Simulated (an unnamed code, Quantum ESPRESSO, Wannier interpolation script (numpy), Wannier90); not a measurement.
# 1T FeS2 monolayer: intrinsic Hall effects, part 2 of 3

Wanted: a Wannier model of 1T FeS2 monolayer with spin–orbit coupling, checked against the run, and its Hall response.

Quantum ESPRESSO and Wannier90; PBE, plane waves, spinors with spin–orbit coupling; Wannier interpolation.

So far. Step 4 (The state with spin–orbit coupling): The run ends ferromagnetic, in the typed pattern.

## Step 8: Wannier90

Level of this step: PBE plane-wave DFT on spinors with spin-orbit coupling, PseudoDojo norm-conserving fully relativistic potentials; Wannier functions (Wannier90).

Wannier90 first disentangles the subspace, then fixes the gauge.

File w.win:

```
num_wann = 28
num_bands = 94
exclude_bands = 1-8
dis_win_max = 22.44
dis_froz_max = 2.76
dis_num_iter = 200
dis_conv_tol = 1e-7
dis_mix_ratio = 0.8
num_iter = 200
conv_tol = 1e-6
conv_window = 4
num_print_cycles = 50
guiding_centres = true
spinors = true
spn_formatted = true
write_u_matrices = true
begin projections
f=-0.000000,0.000000,0.500000:s;d
f=0.333333,0.666667,0.584532:s;p
f=0.666667,0.333333,0.415468:s;p
end projections
begin unit_cell_cart
ang
 3.19938390 -0.00000000 -0.00000000
 -1.59969195 2.77074773 0.00000000
 -0.00000000 -0.00000000 15.74000000
end unit_cell_cart
begin atoms_frac
Fe -0.00000000 0.00000000 0.50000000
S 0.33333333 0.66666667 0.58453167
S 0.66666667 0.33333333 0.41546833
end atoms_frac
mp_grid = 5 5 1
begin kpoints
 0.0000000000 0.0000000000 0.0000000000
 0.0000000000 0.2000000000 0.0000000000
 0.0000000000 0.4000000000 0.0000000000
 ... (the rest of the uniform mesh)
end kpoints
```

Started as:

```sh
$ OMP_NUM_THREADS=1 mpirun -n 4 wannier90.x w > wannier90.out
```

The program printed:

```text
[excerpt: banners, tables of k-points and intermediate centres left out]
                                    SYSTEM
                                    ------
                              Lattice Vectors (Ang)
                    a_1     3.199384  -0.000000  -0.000000
                    a_2    -1.599692   2.770748   0.000000
                    a_3    -0.000000  -0.000000  15.740000
                   Unit Cell Volume:     139.53015  (Ang^3)
                        Reciprocal-Space Vectors (Ang^-1)
                    b_1     1.963874   1.133843   0.000000
                    b_2     0.000000   2.267686   0.000000
                    b_3     0.000000   0.000000   0.399186
 *----------------------------------------------------------------------------*
 |   Site       Fractional Coordinate          Cartesian Coordinate (Ang)     |
 +----------------------------------------------------------------------------+
 | fe   1   0.00000   0.00000   0.50000   |   -0.00000   0.00000   7.87000    |
 | s    1   0.33333   0.66667   0.58453   |   -0.00000   1.84717   9.20053    |
 | s    2   0.66667   0.33333   0.41547   |    1.59969   0.92358   6.53947    |
 *----------------------------------------------------------------------------*
                                ------------
                                K-POINT GRID
                                ------------
             Grid size =  5 x  5 x  1      Total points =   25
 *---------------------------------- MAIN ------------------------------------*
 |  Number of Wannier Functions               :                28             |
 |  Number of Objective Wannier Functions     :                28             |
[... cut ...]
[... further iterations ...]
    100    -0.459E-03     0.0269278562       28.9849782727       2.52  <-- CONV
    150    -0.409E-03     0.0266120773       28.9667451132       2.84  <-- CONV
    200    -0.308E-03     0.0205752610       28.9485708341       3.15  <-- CONV
 Final State
  WF centre and spread    1  (  0.000001,  0.000001, -7.869999 )     2.18666140
  WF centre and spread    2  ( -0.000002,  0.000002, -7.870000 )     2.26249020
  WF centre and spread    3  ( -0.000000,  0.000000, -7.870000 )     0.58729961
  WF centre and spread    4  ( -0.000000, -0.000000,  7.870000 )     0.70612082
  WF centre and spread    5  ( -0.000000,  0.000000, -7.870000 )     0.60291840
  WF centre and spread    6  (  0.000000, -0.000000, -7.870000 )     0.68334984
  WF centre and spread    7  (  0.000000, -0.000000, -7.870000 )     0.60230223
  WF centre and spread    8  ( -0.000000,  0.000000, -7.870000 )     0.68151661
  WF centre and spread    9  ( -0.000000, -0.000000, -7.870000 )     0.58778817
  WF centre and spread   10  ( -0.000000, -0.000000, -7.870000 )     0.70184066
  WF centre and spread   11  ( -0.000000,  0.000000, -7.870000 )     0.58913243
  WF centre and spread   12  (  0.000000,  0.000000,  7.870000 )     0.70115361
  WF centre and spread   13  ( -0.145952,  1.623728, -6.142730 )     1.13015414
  WF centre and spread   14  ( -0.322973,  1.555622, -6.776416 )     1.12767142
  WF centre and spread   15  ( -0.234171,  1.664893, -6.936856 )     1.15121365
  WF centre and spread   16  ( -0.052027,  1.814176, -6.057582 )     1.14120310
  WF centre and spread   17  (  0.477195,  1.782619, -6.628024 )     1.11668530
  WF centre and spread   18  (  0.451511,  1.711743, -6.683227 )     1.12195959
  WF centre and spread   19  ( -0.091928,  2.323336, -6.539227 )     1.11796185
  WF centre and spread   20  ( -0.074584,  2.308834, -6.699806 )     1.12115161
  WF centre and spread   21  (  1.745601,  1.146965,  6.142683 )     1.13015865
  WF centre and spread   22  (  1.922708,  1.215099,  6.776392 )     1.12766800
  WF centre and spread   23  (  1.833884,  1.105924,  6.936815 )     1.15120094
  WF centre and spread   24  (  1.651692,  0.956560,  6.057578 )     1.14121074
  WF centre and spread   25  (  1.122499,  0.988113,  6.628047 )     1.11668609
  WF centre and spread   26  (  1.148200,  1.059051,  6.683253 )     1.12195951
  WF centre and spread   27  (  1.691641,  0.447413,  6.539289 )     1.11796120
  WF centre and spread   28  (  1.674240,  0.461907,  6.699808 )     1.12115105
  Sum of centres and spreads ( 12.797536, 22.165986,-62.960003 )    28.94857082
         Spreads (Ang^2)       Omega I      =    24.404306055
        ================       Omega D      =     0.023881575
                               Omega OD     =     4.520383204
    Final Spread (Ang^2)       Omega Total  =    28.948570834
 Writing checkpoint file w.chk... done
 *---------------------------------------------------------------------------*
 |                               PLOTTING                                    |
 *---------------------------------------------------------------------------*
 *===========================================================================*
 *===========================================================================*
 All done: wannier90 exiting
```

This step gave:

```yaml
gauge_invariant_spread: 24.40 Å²
diagonal_spread: 0.02388 Å²
off_diagonal_spread: 4.520 Å²
total_spread: 28.95 Å²
```

## Step 9: Check of the interpolation

Before any sum the model is held against the path.

File w.win:

```
(the same file with)
geninterp = true
```

Started as:

```sh
$ OMP_NUM_THREADS=1 postw90.x w > geninterp.out
```

The program printed:

```text
[excerpt: banners, tables of k-points and intermediate centres left out]
                                    SYSTEM
                                    ------
                              Lattice Vectors (Ang)
                    a_1     3.199384  -0.000000  -0.000000
                    a_2    -1.599692   2.770748   0.000000
                    a_3    -0.000000  -0.000000  15.740000
                   Unit Cell Volume:     139.53015  (Ang^3)
                        Reciprocal-Space Vectors (Ang^-1)
                    b_1     1.963874   1.133843   0.000000
                    b_2     0.000000   2.267686   0.000000
                    b_3     0.000000   0.000000   0.399186
 *----------------------------------------------------------------------------*
 |   Site       Fractional Coordinate          Cartesian Coordinate (Ang)     |
 +----------------------------------------------------------------------------+
 | fe   1   0.00000   0.00000   0.50000   |   -0.00000   0.00000   7.87000    |
 | s    1   0.33333   0.66667   0.58453   |   -0.00000   1.84717   9.20053    |
 | s    2   0.66667   0.33333   0.41547   |    1.59969   0.92358   6.53947    |
 *----------------------------------------------------------------------------*
 *-------------------------------- POSTW90 -----------------------------------*
 |  Number of Wannier Functions               :                28             |
 |  Number of electrons per state             :                 1             |
 |  Scissor shift applied to conduction bands :             0.000             |
 |  Number of valence bands                   :       not defined             |
 |  Fermi energy (eV)                         :             0.000             |
 |  Output verbosity (1=low, 5=high)          :                 1             |
[... cut ...]
 *----------------------------------------------------------------------------*
 *----------------------------------------------------------------------------*
 *------------------------Generic Band Interpolation--------------------------*
 |  Compute Properties at given k-points      :                 T             |
 |  Calculate band gradients                  :                 F             |
 |  Write data into a single file             :                 T             |
 *----------------------------------------------------------------------------*
 *---------------------------------- K-MESH ----------------------------------*
 +----------------------------------------------------------------------------+
 |                    Distance to Nearest-Neighbour Shells                    |
 |                    ------------------------------------                    |
 |          Shell             Distance (Ang^-1)          Multiplicity         |
 |          -----             -----------------          ------------         |
 +----------------------------------------------------------------------------+
 | The b-vectors are chosen automatically                                     |
 | The following shells are used:                       1,  2                 |
 +----------------------------------------------------------------------------+
 |                        Shell   # Nearest-Neighbours                        |
 |                        -----   --------------------                        |
 |                          1               2                                 |
 |                          2               6                                 |
 +----------------------------------------------------------------------------+
 | Completeness relation is fully satisfied [Eq. (B1), PRB 56, 12847 (1997)]  |
 +----------------------------------------------------------------------------+
 |                  b_k Vectors (Ang^-1) and Weights (Ang^2)                  |
 |                  ----------------------------------------                  |
 |            No.         b_k(x)      b_k(y)      b_k(z)        w_b           |
 |            ---        --------------------------------     --------        |
 +----------------------------------------------------------------------------+
 |                           b_k Directions (Ang^-1)                          |
 |                           -----------------------                          |
 |            No.           x           y           z                         |
 |            ---        --------------------------------                     |
 +----------------------------------------------------------------------------+
 Reading restart information from file w.chk :
 written on   at 21:02:06 ... done
 *---------------------------------------------------------------------------*
 |                      Generic Band Interpolation routines                  |
 *---------------------------------------------------------------------------*
 |                                All done.                                  |
 *---------------------------------------------------------------------------*
 *===========================================================================*
 *===========================================================================*
 All done: postw90 exiting
```

Wannier model against the run's bands. Electronic bands along the path, in eV, zero at the Fermi level; # counts the bands kept:

| point | #13 | #14 | #15 | #16 | #17 | #18 | #19 | #20 |
| --- | --- | --- | --- | --- | --- | --- | --- | --- |
| Γ | -0.88 | -0.12 | 0.11 | 0.20 | 0.20 | 0.28 | 2.10 | 2.13 |
| halfway | -1.36 | -1.05 | -0.74 | -0.50 | 0.45 | 0.53 | 0.69 | 1.50 |
| M | -1.88 | -1.78 | -1.67 | -0.99 | -0.04 | 0.36 | 1.53 | 1.73 |
| halfway | -1.99 | -1.76 | -1.42 | -0.33 | 0.10 | 0.32 | 0.90 | 1.38 |
| K | -2.11 | -1.48 | -1.44 | -0.17 | 0.26 | 0.33 | 0.86 | 0.89 |
| halfway | -1.40 | -1.12 | -0.76 | -0.44 | 0.36 | 0.52 | 0.85 | 1.31 |
| Γ | -0.88 | -0.12 | 0.11 | 0.20 | 0.20 | 0.28 | 2.10 | 2.13 |

The same for DFT:

| point | #13 | #14 | #15 | #16 | #17 | #18 | #19 | #20 |
| --- | --- | --- | --- | --- | --- | --- | --- | --- |
| Γ | -0.88 | -0.12 | 0.11 | 0.20 | 0.20 | 0.28 | 2.10 | 2.13 |
| M | -1.90 | -1.80 | -1.67 | -0.98 | -0.04 | 0.35 | 1.54 | 1.74 |
| K | -2.11 | -1.48 | -1.43 | -0.16 | 0.26 | 0.33 | 0.84 | 0.85 |
| Γ | -0.88 | -0.12 | 0.11 | 0.20 | 0.20 | 0.28 | 2.10 | 2.13 |

This step gave:

- miss along the path near the Fermi energy, r.m.s.: 0.0105 eV
- miss along the path near the Fermi energy, largest: 0.0529 eV

## Step 10: Hall conductivity by postw90

postw90 sums the same curvature point by point at zero temperature, here on a coarse mesh as a check of size and sign.

File w.win:

```
(the same file with)
berry = true
berry_task = ahc
berry_kmesh = 55 55 1
berry_curv_adpt_kmesh = 5
berry_curv_adpt_kmesh_thresh = 50
fermi_energy_min = -1.2374
fermi_energy_max = 0.7626
fermi_energy_step = 0.1
```

Started as:

```sh
$ OMP_NUM_THREADS=1 mpirun -n 4 postw90.x w > ahc.out
```

The program printed:

```text
[excerpt: banners, tables of k-points and intermediate centres left out]
                                    SYSTEM
                                    ------
                              Lattice Vectors (Ang)
                    a_1     3.199384  -0.000000  -0.000000
                    a_2    -1.599692   2.770748   0.000000
                    a_3    -0.000000  -0.000000  15.740000
                   Unit Cell Volume:     139.53015  (Ang^3)
                        Reciprocal-Space Vectors (Ang^-1)
                    b_1     1.963874   1.133843   0.000000
                    b_2     0.000000   2.267686   0.000000
                    b_3     0.000000   0.000000   0.399186
 *----------------------------------------------------------------------------*
 |   Site       Fractional Coordinate          Cartesian Coordinate (Ang)     |
 +----------------------------------------------------------------------------+
 | fe   1   0.00000   0.00000   0.50000   |   -0.00000   0.00000   7.87000    |
 | s    1   0.33333   0.66667   0.58453   |   -0.00000   1.84717   9.20053    |
 | s    2   0.66667   0.33333   0.41547   |    1.59969   0.92358   6.53947    |
 *----------------------------------------------------------------------------*
 *-------------------------------- POSTW90 -----------------------------------*
 |  Number of Wannier Functions               :                28             |
 |  Number of electrons per state             :                 1             |
 |  Scissor shift applied to conduction bands :             0.000             |
 |  Number of valence bands                   :       not defined             |
 |  Fermi energy     :      21 steps from   -1.237 to    0.763 eV             |
 |  Output verbosity (1=low, 5=high)          :                 1             |
[... cut ...]
 ==========    -0.0542    -0.0188   -50.3257
 Fermi energy (ev):   -0.2374
  Points triggering refinement:    1( 0.03%)
 AHC (S/cm)       x          y          z
 ==========    -0.0062     0.0173   -96.3423
 Fermi energy (ev):   -0.1374
  Points triggering refinement:   25( 0.83%)
 AHC (S/cm)       x          y          z
 ==========     0.0878     0.0649  -154.5680
 Fermi energy (ev):   -0.0374
  Points triggering refinement:    0( 0.00%)
 AHC (S/cm)       x          y          z
 ==========    -0.1994    -0.3255    26.8470
 Fermi energy (ev):    0.0626
  Points triggering refinement:   36( 1.19%)
 AHC (S/cm)       x          y          z
 ==========     0.0943     0.2014    17.8561
 Fermi energy (ev):    0.1626
  Points triggering refinement:   40( 1.32%)
 AHC (S/cm)       x          y          z
 ==========     1.5513    -0.4370  -191.6059
 Fermi energy (ev):    0.2626
  Points triggering refinement:   33( 1.09%)
 AHC (S/cm)       x          y          z
 ==========     1.3611     0.1036   161.0447
 Fermi energy (ev):    0.3626
  Points triggering refinement:    0( 0.00%)
 AHC (S/cm)       x          y          z
 ==========     0.0011    -0.0053    -0.3287
 Fermi energy (ev):    0.4626
  Points triggering refinement:    0( 0.00%)
 AHC (S/cm)       x          y          z
 ==========     0.0292     0.0270     0.9564
 Fermi energy (ev):    0.5626
  Points triggering refinement:    0( 0.00%)
 AHC (S/cm)       x          y          z
 ==========     0.0524     0.0455     2.9865
 Fermi energy (ev):    0.6626
  Points triggering refinement:    2( 0.07%)
 AHC (S/cm)       x          y          z
 ==========     0.0507    -0.0395     9.4258
 Fermi energy (ev):    0.7626
  Points triggering refinement:    0( 0.00%)
 AHC (S/cm)       x          y          z
 ==========    -0.0331     0.0023    -0.2279
 *===========================================================================*
 *===========================================================================*
 All done: postw90 exiting
```

T = 0 K, mesh [55, 55, 1]. The anomalous Hall conductivity, xy by shift of the Fermi energy, zero at the Fermi energy typed for the model:

| shift of the Fermi energy (eV) | anomalous Hall conductivity, xy (e²/h) |
| --- | --- |
| -1.000 | 0.062 |
| -0.900 | 0.02 |
| -0.800 | -0.259 |
| -0.700 | 0.03 |
| -0.600 | 0.111 |
| -0.500 | 1.10 |
| -0.400 | 0.078 |
| -0.300 | -0.092 |
| -0.200 | -0.171 |
| -0.100 | -0.204 |
| 0.000 | -0.391 |
| 0.100 | -0.628 |
| 0.200 | 0.109 |
| 0.300 | 0.073 |
| 0.400 | -0.778 |
| 0.500 | 0.654 |
| 0.600 | -0.001 |
| 0.700 | 0.004 |
| 0.800 | 0.012 |
| 0.900 | 0.038 |
| 1.000 | -0.001 |

The scan is centred on the Fermi energy typed for the model. At zero temperature and on this coarse mesh it is a rough check: at zero shift it gives -0.391 against -0.407 from the script's dense sum.

(Continued in part 3 of 3.)

[Logs and program files are shortened in this print: banners, set-up blocks, solver, clock and traceback lines can be left out without a mark of their own.]

[Logs are printed without paths, hosts, clocks, repeated set-up lines and the standing remarks that a program may print on its own settings, such as how far it seeks lower states.]

[Hosts, paths, dates, database ids (printed as entryN), source tags and the programs' standing remarks are cut or masked in the printed files.]

[Where a cell is said to come from a database of computed structures, the database is the Materials Project.]

[Lattice constants of own cells that a recipe calls measured were typed without a cited source.]

[This study's Quantum ESPRESSO runs used version 7.5.]
